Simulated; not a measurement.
# Pulling apart: 1,4-phenylene with thiolate ends, between Au (111) faces with adatoms, part 3 of 5

When does the contact break, and what does it conduct before?

DFT PBE, plane waves, PAW; relaxation of a junction, electrodes held but for their tips (the session's first sound run).

So far, conductance of the junction (G₀): step 3 (transmission between the leads, displacement -1.2 Å) 0.659.

### 5. Transmission, displacement -0.6 Å

This step: DFT PBE, plane waves, PAW; transmission of a junction between electrodes.

The transmission is computed for this geometry in the same way.

The input, input.yaml:

```yaml
crystal:
  lattice:
    - [8.8246926292, 0.0, 0.0]
    - [4.4123463146, 7.6424079975, 0.0]
    - [0.0, 0.0, 21.8059468315]
  atoms:
    - { symbol: Au, position: [0.833333333, 0.833333333, 0.0] }
    - { symbol: Au, position: [0.833333333, 0.166666667, 0.0] }
    - { symbol: Au, position: [0.833333333, 0.5, 0.0] }
    - { symbol: Au, position: [0.166666667, 0.833333333, 0.0] }
    - { symbol: Au, position: [0.166666667, 0.166666667, 0.0] }
    - { symbol: Au, position: [0.166666667, 0.5, 0.0] }
    - { symbol: Au, position: [0.5, 0.833333333, 0.0] }
    - { symbol: Au, position: [0.5, 0.166666667, 0.0] }
    - { symbol: Au, position: [0.5, 0.5, 0.0] }
    - { symbol: Au, position: [0.944444444, 0.944444444, 0.110143216] }
    - { symbol: Au, position: [0.944444444, 0.277777778, 0.110143216] }
    - { symbol: Au, position: [0.944444444, 0.611111111, 0.110143216] }
    - { symbol: Au, position: [0.277777778, 0.944444444, 0.110143216] }
    - { symbol: Au, position: [0.277777778, 0.277777778, 0.110143216] }
    - { symbol: Au, position: [0.277777778, 0.611111111, 0.110143216] }
    - { symbol: Au, position: [0.611111111, 0.944444444, 0.110143216] }
    - { symbol: Au, position: [0.611111111, 0.277777778, 0.110143216] }
    - { symbol: Au, position: [0.611111111, 0.611111111, 0.110143216] }
    - { symbol: Au, position: [0.055555556, 0.055555556, 0.220286433] }
    - { symbol: Au, position: [0.055555556, 0.388888889, 0.220286433] }
    - { symbol: Au, position: [0.055555556, 0.722222222, 0.220286433] }
    - { symbol: Au, position: [0.388888889, 0.055555556, 0.220286433] }
    - { symbol: Au, position: [0.388888889, 0.388888889, 0.220286433] }
    - { symbol: Au, position: [0.388888889, 0.722222222, 0.220286433] }
    - { symbol: Au, position: [0.722222222, 0.055555556, 0.220286433] }
    - { symbol: Au, position: [0.722222222, 0.388888889, 0.220286433] }
    - { symbol: Au, position: [0.722222222, 0.722222222, 0.220286433] }
    - { symbol: Au, position: [0.4984096358, 0.49120088, 0.3178312546] }
    - { symbol: S, position: [0.5399383212, 0.2686245688, 0.3844557072] }
    - { symbol: C, position: [0.5174570948, 0.3963230892, 0.4489614689] }
    - { symbol: C, position: [0.6664579878, 0.3868272592, 0.4768238908] }
    - { symbol: C, position: [0.6480839763, 0.4900548607, 0.5269894276] }
    - { symbol: C, position: [0.4801947681, 0.6049333532, 0.5511376581] }
    - { symbol: C, position: [0.3311512399, 0.6146020973, 0.5232558126] }
    - { symbol: C, position: [0.3495970793, 0.51130051, 0.4731072703] }
    - { symbol: S, position: [0.457690371, 0.7324539069, 0.6156619484] }
    - { symbol: H, position: [0.795326083, 0.2981639513, 0.4578115628] }
    - { symbol: H, position: [0.7622457257, 0.4837423711, 0.5487817572] }
    - { symbol: H, position: [0.202304393, 0.7036082862, 0.5422137819] }
    - { symbol: H, position: [0.2353522109, 0.5177593161, 0.4513415141] }
    - { symbol: Au, position: [0.5015594438, 0.5087424185, 0.682165846] }
    - { symbol: Au, position: [0.277777778, 0.277777778, 0.779713567] }
    - { symbol: Au, position: [0.277777778, 0.611111111, 0.779713567] }
    - { symbol: Au, position: [0.277777778, 0.944444444, 0.779713567] }
    - { symbol: Au, position: [0.611111111, 0.277777778, 0.779713567] }
    - { symbol: Au, position: [0.611111111, 0.611111111, 0.779713567] }
    - { symbol: Au, position: [0.611111111, 0.944444444, 0.779713567] }
    - { symbol: Au, position: [0.944444444, 0.277777778, 0.779713567] }
    - { symbol: Au, position: [0.944444444, 0.611111111, 0.779713567] }
    - { symbol: Au, position: [0.944444444, 0.944444444, 0.779713567] }
    - { symbol: Au, position: [0.388888889, 0.388888889, 0.889856784] }
    - { symbol: Au, position: [0.388888889, 0.722222222, 0.889856784] }
    - { symbol: Au, position: [0.388888889, 0.055555556, 0.889856784] }
    - { symbol: Au, position: [0.722222222, 0.388888889, 0.889856784] }
    - { symbol: Au, position: [0.722222222, 0.722222222, 0.889856784] }
    - { symbol: Au, position: [0.722222222, 0.055555556, 0.889856784] }
    - { symbol: Au, position: [0.055555556, 0.388888889, 0.889856784] }
    - { symbol: Au, position: [0.055555556, 0.722222222, 0.889856784] }
    - { symbol: Au, position: [0.055555556, 0.055555556, 0.889856784] }
kpoints:
  mp_grid: { grid: [4, 4, 1] }
scf:
  occupations: { method: fermi_dirac, width: 0.1 }
hamiltonian:
  xc: pbe
output:
  transmission:
    leads: [[50, 8]]
    e_range: [-0.42, 0.42]
    de: 0.035
    kmesh: [4, 4]
  write_potential: true
  write_density: true
  volumetric_format: npy
```

Command:

```
$ dft run input.yaml --threads 16 --pin off --max-ram 61440MiB --backend cuda --events-out ev --progress --plain --runs-dir out --max-vram 78GiB
```

Numbers of over 12 decimals in the logs are rounded to 6 here.

The program printed:

```text
[...]
Crystal: 59 atoms, lattice volume = 1470.635 Å³
Basis set: ecut = 420 eV, 28795 PW (Γ)
Bands: 560, of which v1, the nominal top of the filled ones, is band 467 counted from 1 (466 counted from 0)
Symmetry: 1 space group operations
[...]
k-points: 10 of 16 (time reversal used)
[...]
SCF iter   1: F=—  HF=-621384.792892 eV  |F-HF|=—  |Δ(HF+E_count)|=         —  Δρ=4.28e-3  dr2=6.44e0  ethr=1.77e-3  ⟨swp⟩=6.0  Hψ=21103  notcnv=0  defer=278
[...]
SCF iter   8: F=-621384.524115 eV  HF=-621384.524115 eV  |F-HF|=2.56e-9  |Δ(HF+E_count)|=   1.44e-7  Δρ=1.62e-6  dr2=3.99e-8  ethr=1.07e-11  ⟨swp⟩=12.7  Hψ=23843  notcnv=0
SCF 1 converged in 8 iterations: F = -621384.524115 eV  dr2 = 3.99e-8
[...]
transmission: 33 of 330 steps passed
transmission: 70 of 330 steps passed
[...]
transmission: 330 of 330 steps passed
[...]
SCF converged after 8 iterations
[...]
--- Transmission ---
  basis      : 595 plane waves across, 33 finite elements along
  points     : 10, standing for a mesh of 4 x 4
  on the GPU : 10 of these points
[...]
filled         : 47.4 meV under the level at which it is neutral
    channels       : 7.687500e0 a spin
[...]
junction   : crystal 0 to crystal 0, 0.50 to 19.91 Å
    transmission   : 5.226278e-1 a spin
[...]
resistance     : 1.5529e-2 Ω µm² beyond half of each lead's own
```

Elapsed: 2.7 min, on 1 × NVIDIA GB200 with 16 threads of Arm Neoverse V2, shared host; peak memory 9 GiB; 20 min of CPU time.

This step gave:

```
energy at zero smearing                                      : -621384.2445 eV
transmission at the energy nearest the Fermi level, one spin : 0.5226
step of the lead's Hamiltonian                               : 38.9 meV
conductance of the junction                                  : 0.5222 G₀
conductance of the bulk lead, a 3×3 cell, mean over the mesh : 7.643 G₀
```

Transmission, one spin against energy, zero at the Fermi level:

| energy (eV) | transmission, one spin |
| --- | --- |
| -0.420 | 0.922 |
| -0.385 | 0.886 |
| -0.350 | 0.854 |
| -0.315 | 0.818 |
| -0.280 | 0.771 |
| -0.245 | 0.767 |
| -0.210 | 0.737 |
| -0.175 | 0.665 |
| -0.140 | 0.619 |
| -0.105 | 0.619 |
| -0.070 | 0.581 |
| -0.035 | 0.552 |
| 0.000 | 0.523 |
| 0.035 | 0.498 |
| 0.070 | 0.465 |
| 0.105 | 0.445 |
| 0.140 | 0.399 |
| 0.175 | 0.367 |
| 0.210 | 0.337 |
| 0.245 | 0.298 |
| 0.280 | 0.308 |
| 0.315 | 0.368 |
| 0.350 | 0.446 |
| 0.385 | 0.490 |
| 0.420 | 0.460 |

The conductance is 0.522 G₀. The conductance is 0.79 times that of the last run that gave one. The lead's Hamiltonian steps by 38.9 meV, which the program calls too much for a lead. The largest term of the program's error estimate is 30 %, from the k-mesh.

### 6. Relaxing the junction, displacement 0 Å

This step: DFT PBE, plane waves, PAW; relaxation of a junction, electrodes held but for their tips.

The electrodes are moved to a displacement of 0 Å, starting from the last relaxed geometry, with the added length put in thirds behind each tip atom and into one gap between the tips; the free atoms then relax.

The cell differs from the one that the last finished run ended in (c 21.806 → 22.406 Å).

The input, input.yaml:

```yaml
crystal:
  lattice:
    - [8.8246926292, 0.0, 0.0]
    - [4.4123463146, 7.6424079975, 0.0]
    - [0.0, 0.0, 22.4059468315]
  atoms:
    - { symbol: Au, position: [0.833333333, 0.833333333, 0.0] }
    - { symbol: Au, position: [0.833333333, 0.166666667, 0.0] }
    - { symbol: Au, position: [0.833333333, 0.5, 0.0] }
    - { symbol: Au, position: [0.166666667, 0.833333333, 0.0] }
    - { symbol: Au, position: [0.166666667, 0.166666667, 0.0] }
    - { symbol: Au, position: [0.166666667, 0.5, 0.0] }
    - { symbol: Au, position: [0.5, 0.833333333, 0.0] }
    - { symbol: Au, position: [0.5, 0.166666667, 0.0] }
    - { symbol: Au, position: [0.5, 0.5, 0.0] }
    - { symbol: Au, position: [0.944444444, 0.944444444, 0.107193734] }
    - { symbol: Au, position: [0.944444444, 0.277777778, 0.107193734] }
    - { symbol: Au, position: [0.944444444, 0.611111111, 0.107193734] }
    - { symbol: Au, position: [0.277777778, 0.944444444, 0.107193734] }
    - { symbol: Au, position: [0.277777778, 0.277777778, 0.107193734] }
    - { symbol: Au, position: [0.277777778, 0.611111111, 0.107193734] }
    - { symbol: Au, position: [0.611111111, 0.944444444, 0.107193734] }
    - { symbol: Au, position: [0.611111111, 0.277777778, 0.107193734] }
    - { symbol: Au, position: [0.611111111, 0.611111111, 0.107193734] }
    - { symbol: Au, position: [0.055555556, 0.055555556, 0.21438747] }
    - { symbol: Au, position: [0.055555556, 0.388888889, 0.21438747] }
    - { symbol: Au, position: [0.055555556, 0.722222222, 0.21438747] }
    - { symbol: Au, position: [0.388888889, 0.055555556, 0.21438747] }
    - { symbol: Au, position: [0.388888889, 0.388888889, 0.21438747] }
    - { symbol: Au, position: [0.388888889, 0.722222222, 0.21438747] }
    - { symbol: Au, position: [0.722222222, 0.055555556, 0.21438747] }
    - { symbol: Au, position: [0.722222222, 0.388888889, 0.21438747] }
    - { symbol: Au, position: [0.722222222, 0.722222222, 0.21438747] }
    - { symbol: Au, position: [0.498409636, 0.49120088, 0.318246379] }
    - { symbol: S, position: [0.539938321, 0.268624569, 0.383086721] }
    - { symbol: C, position: [0.517457095, 0.396323089, 0.445865109] }
    - { symbol: C, position: [0.666457988, 0.386827259, 0.472981414] }
    - { symbol: C, position: [0.648083976, 0.490054861, 0.530729789] }
    - { symbol: C, position: [0.480194768, 0.604933353, 0.554231364] }
    - { symbol: C, position: [0.33115124, 0.614602097, 0.518169954] }
    - { symbol: C, position: [0.349597079, 0.51130051, 0.469364319] }
    - { symbol: S, position: [0.457690371, 0.732453907, 0.617027784] }
    - { symbol: H, position: [0.795326083, 0.298163951, 0.454478209] }
    - { symbol: H, position: [0.762245726, 0.483742371, 0.551938551] }
    - { symbol: H, position: [0.202304393, 0.703608286, 0.545546457] }
    - { symbol: H, position: [0.235352211, 0.517759316, 0.44818142] }
    - { symbol: Au, position: [0.501559444, 0.508742419, 0.6817508] }
    - { symbol: Au, position: [0.277777778, 0.277777778, 0.78561253] }
    - { symbol: Au, position: [0.277777778, 0.611111111, 0.78561253] }
    - { symbol: Au, position: [0.277777778, 0.944444444, 0.78561253] }
    - { symbol: Au, position: [0.611111111, 0.277777778, 0.78561253] }
    - { symbol: Au, position: [0.611111111, 0.611111111, 0.78561253] }
    - { symbol: Au, position: [0.611111111, 0.944444444, 0.78561253] }
    - { symbol: Au, position: [0.944444444, 0.277777778, 0.78561253] }
    - { symbol: Au, position: [0.944444444, 0.611111111, 0.78561253] }
    - { symbol: Au, position: [0.944444444, 0.944444444, 0.78561253] }
    - { symbol: Au, position: [0.388888889, 0.388888889, 0.892806266] }
    - { symbol: Au, position: [0.388888889, 0.722222222, 0.892806266] }
    - { symbol: Au, position: [0.388888889, 0.055555556, 0.892806266] }
    - { symbol: Au, position: [0.722222222, 0.388888889, 0.892806266] }
    - { symbol: Au, position: [0.722222222, 0.722222222, 0.892806266] }
    - { symbol: Au, position: [0.722222222, 0.055555556, 0.892806266] }
    - { symbol: Au, position: [0.055555556, 0.388888889, 0.892806266] }
    - { symbol: Au, position: [0.055555556, 0.722222222, 0.892806266] }
    - { symbol: Au, position: [0.055555556, 0.055555556, 0.892806266] }
kpoints:
  mp_grid: { grid: [2, 2, 1] }
scf:
  occupations: { method: fermi_dirac, width: 0.1 }
hamiltonian:
  xc: pbe
relax:
  constraints:
    - { sites: [0, 1, 2, 3, 4, 5, 6, 7, 8, 9, 10, 11, 12, 13, 14, 15, 16, 17, 18, 19, 20, 21, 22, 23, 24, 25, 26, 41, 42, 43, 44, 45, 46, 47, 48, 49, 50, 51, 52, 53, 54, 55, 56, 57, 58] }
  f_tol: 0.05
  max_steps: 45
```

The program printed:

```text
[...]
Crystal: 59 atoms, lattice volume = 1511.100 Å³
Basis set: ecut = 420 eV, 29517 PW (Γ), exchange–correlation on 120×120×300 points (8 copies of the dense FFT grid, shifted against one another)
Bands: 560, of which v1, the nominal top of the filled ones, is band 467 counted from 1 (466 counted from 0)
Symmetry: 1 space group operations
[...]
k-points: 4
[...]
- { symbol: C, position: [0.349766, 0.519732, 0.471319] }
    - { symbol: S, position: [0.461312, 0.711114, 0.617971] }
    - { symbol: H, position: [0.795239, 0.304447, 0.456830] }
    - { symbol: H, position: [0.765076, 0.467096, 0.551223] }
    - { symbol: H, position: [0.204606, 0.695588, 0.542887] }
    - { symbol: H, position: [0.234504, 0.533441, 0.448472] }
[...]
- { symbol: Au, position: [0.722222222, 0.055556, 0.892806] }
    - { symbol: Au, position: [0.055556, 0.388889, 0.892806] }
    - { symbol: Au, position: [0.055556, 0.722222222, 0.892806] }
    - { symbol: Au, position: [0.055555556, 0.055556, 0.892806] }
[key lines of the parts left out:]
SCF converged after 3 iterations
```

It took 6.4 s on 1 × NVIDIA GB200 with 16 threads; peak memory 1.6 GiB; 20 s of CPU time.

Step by step:

| step | energy less that of the first step (eV) | largest force component (eV/Å) |
| --- | --- | --- |
| 1 | 0.0000 | 3.5133 |
| 2 | -0.9051 | 1.5274 |
| 3 | -1.0769 | 0.6524 |
| 4 | -1.1082 | 0.2666 |
| 5 | -1.1134 | 0.0187 |
| 6 | -1.1134 | 0.0186 |

The atoms that moved most (Å):

| atom | dx | dy | dz | length |
| --- | --- | --- | --- | --- |
| Au28 | 0.015 | 0.015 | -0.181 | 0.182 |
| Au41 | -0.013 | -0.015 | 0.180 | 0.182 |
| S36 | -0.062 | -0.163 | 0.021 | 0.176 |
| S29 | 0.074 | 0.153 | -0.027 | 0.172 |
| H38 | -0.048 | -0.127 | -0.016 | 0.137 |
| H40 | 0.062 | 0.120 | 0.007 | 0.135 |
| C34 | -0.003 | -0.036 | 0.123 | 0.128 |
| C33 | -0.035 | -0.102 | -0.028 | 0.111 |

The largest force component on a free atom ends at 0.019 eV/Å, under the limit of 0.05. 

### 7. Transmission, displacement 0 Å

This step: DFT PBE, plane waves, PAW; transmission of a junction between electrodes.

The transmission is computed for this geometry in the same way.

Changes to input.yaml since step 6:

```diff
@@ -33,16 +33,16 @@
     - { symbol: Au, position: [0.722222222, 0.722222222, 0.21438747] }
-    - { symbol: Au, position: [0.498409636, 0.49120088, 0.318246379] }
-    - { symbol: S, position: [0.539938321, 0.268624569, 0.383086721] }
-    - { symbol: C, position: [0.517457095, 0.396323089, 0.445865109] }
-    - { symbol: C, position: [0.666457988, 0.386827259, 0.472981414] }
-    - { symbol: C, position: [0.648083976, 0.490054861, 0.530729789] }
-    - { symbol: C, position: [0.480194768, 0.604933353, 0.554231364] }
-    - { symbol: C, position: [0.33115124, 0.614602097, 0.518169954] }
-    - { symbol: C, position: [0.349597079, 0.51130051, 0.469364319] }
-    - { symbol: S, position: [0.457690371, 0.732453907, 0.617027784] }
-    - { symbol: H, position: [0.795326083, 0.298163951, 0.454478209] }
-    - { symbol: H, position: [0.762245726, 0.483742371, 0.551938551] }
-    - { symbol: H, position: [0.202304393, 0.703608286, 0.545546457] }
-    - { symbol: H, position: [0.235352211, 0.517759316, 0.44818142] }
-    - { symbol: Au, position: [0.501559444, 0.508742419, 0.6817508] }
+    - { symbol: Au, position: [0.4991689803, 0.4931033686, 0.3101627841] }
+    - { symbol: S, position: [0.538328175, 0.2886616659, 0.3818990732] }
+    - { symbol: C, position: [0.5168849364, 0.4083052171, 0.4468154247] }
+    - { symbol: C, position: [0.6666869197, 0.390104619, 0.4761022633] }
+    - { symbol: C, position: [0.6499707026, 0.4803867058, 0.5284136203] }
+    - { symbol: C, position: [0.482891677, 0.5916315511, 0.5529755073] }
+    - { symbol: C, position: [0.3331171884, 0.6099048585, 0.5236410528] }
+    - { symbol: C, position: [0.3497663473, 0.5197321799, 0.4713185437] }
+    - { symbol: S, position: [0.4613122752, 0.7111142167, 0.6179709894] }
+    - { symbol: H, position: [0.7952394091, 0.3044473544, 0.4568303741] }
+    - { symbol: H, position: [0.7650763272, 0.4670956017, 0.5512226545] }
+    - { symbol: H, position: [0.2046062437, 0.69558838, 0.542886909] }
+    - { symbol: H, position: [0.2345042865, 0.5334408029, 0.4484722738] }
+    - { symbol: Au, position: [0.5010216682, 0.5067634265, 0.6898045349] }
     - { symbol: Au, position: [0.277777778, 0.277777778, 0.78561253] }
@@ -66,3 +66,3 @@
 kpoints:
-  mp_grid: { grid: [2, 2, 1] }
+  mp_grid: { grid: [4, 4, 1] }
 scf:
@@ -71,6 +71,10 @@
   xc: pbe
-relax:
-  constraints:
-    - { sites: [0, 1, 2, 3, 4, 5, 6, 7, 8, 9, 10, 11, 12, 13, 14, 15, 16, 17, 18, 19, 20, 21, 22, 23, 24, 25, 26, 41, 42, 43, 44, 45, 46, 47, 48, 49, 50, 51, 52, 53, 54, 55, 56, 57, 58] }
-  f_tol: 0.05
-  max_steps: 45
+output:
+  transmission:
+    leads: [[50, 8]]
+    e_range: [-0.42, 0.42]
+    de: 0.035
+    kmesh: [4, 4]
+  write_potential: true
+  write_density: true
+  volumetric_format: npy
```

The program printed:

```text
[...]
Crystal: 59 atoms, lattice volume = 1511.100 Å³
Basis set: ecut = 420 eV, 29517 PW (Γ)
Bands: 560, of which v1, the nominal top of the filled ones, is band 467 counted from 1 (466 counted from 0)
Symmetry: 1 space group operations
[...]
k-points: 10 of 16 (time reversal used)
[...]
transmission: 340 of 340 steps passed
[...]
SCF converged after 8 iterations
[...]
--- Transmission ---
  basis      : 595 plane waves across, 34 finite elements along
  points     : 10, standing for a mesh of 4 x 4
  on the GPU : 10 of these points
[...]
filled         : 48.7 meV under the level at which it is neutral
    channels       : 7.687500e0 a spin
[...]
junction   : crystal 0 to crystal 0, 0.50 to 20.51 Å
    transmission   : 4.326622e-1 a spin
[...]
resistance     : 1.9107e-2 Ω µm² beyond half of each lead's own
```

It took 2.2 min on 1 × NVIDIA GB200 with 16 threads; peak memory 11 GiB.

Transmission, one spin against energy, zero at the Fermi level:

| energy (eV) | transmission, one spin |
| --- | --- |
| -0.420 | 0.882 |
| -0.385 | 0.815 |
| -0.350 | 0.763 |
| -0.315 | 0.713 |
| -0.245 | 0.657 |
| -0.210 | 0.624 |
| -0.175 | 0.561 |
| -0.140 | 0.538 |
| -0.105 | 0.500 |
| -0.070 | 0.468 |
| -0.035 | 0.449 |
| 0.000 | 0.433 |
| 0.035 | 0.419 |
| 0.070 | 0.386 |
| 0.105 | 0.355 |
| 0.140 | 0.322 |
| 0.175 | 0.295 |
| 0.210 | 0.271 |
| 0.245 | 0.240 |
| 0.315 | 0.323 |
| 0.350 | 0.414 |
| 0.385 | 0.489 |
| 0.420 | 0.479 |

The conductance is 0.430 G₀. The conductance is 0.82 times that of the last run that gave one. The lead's Hamiltonian steps by 38.9 meV, which the program calls too much for a lead. The largest term of the program's error estimate is 43 %, from the k-mesh.

[end of part 3 of 5]

[Logs are printed without paths, hosts, clocks, repeated set-up lines and the standing remarks that a program may print on its own settings, such as how far it seeks lower states.]

[Hosts, paths, dates, database ids (printed as entryN), source tags and the programs' standing remarks are cut or masked in the printed files.]
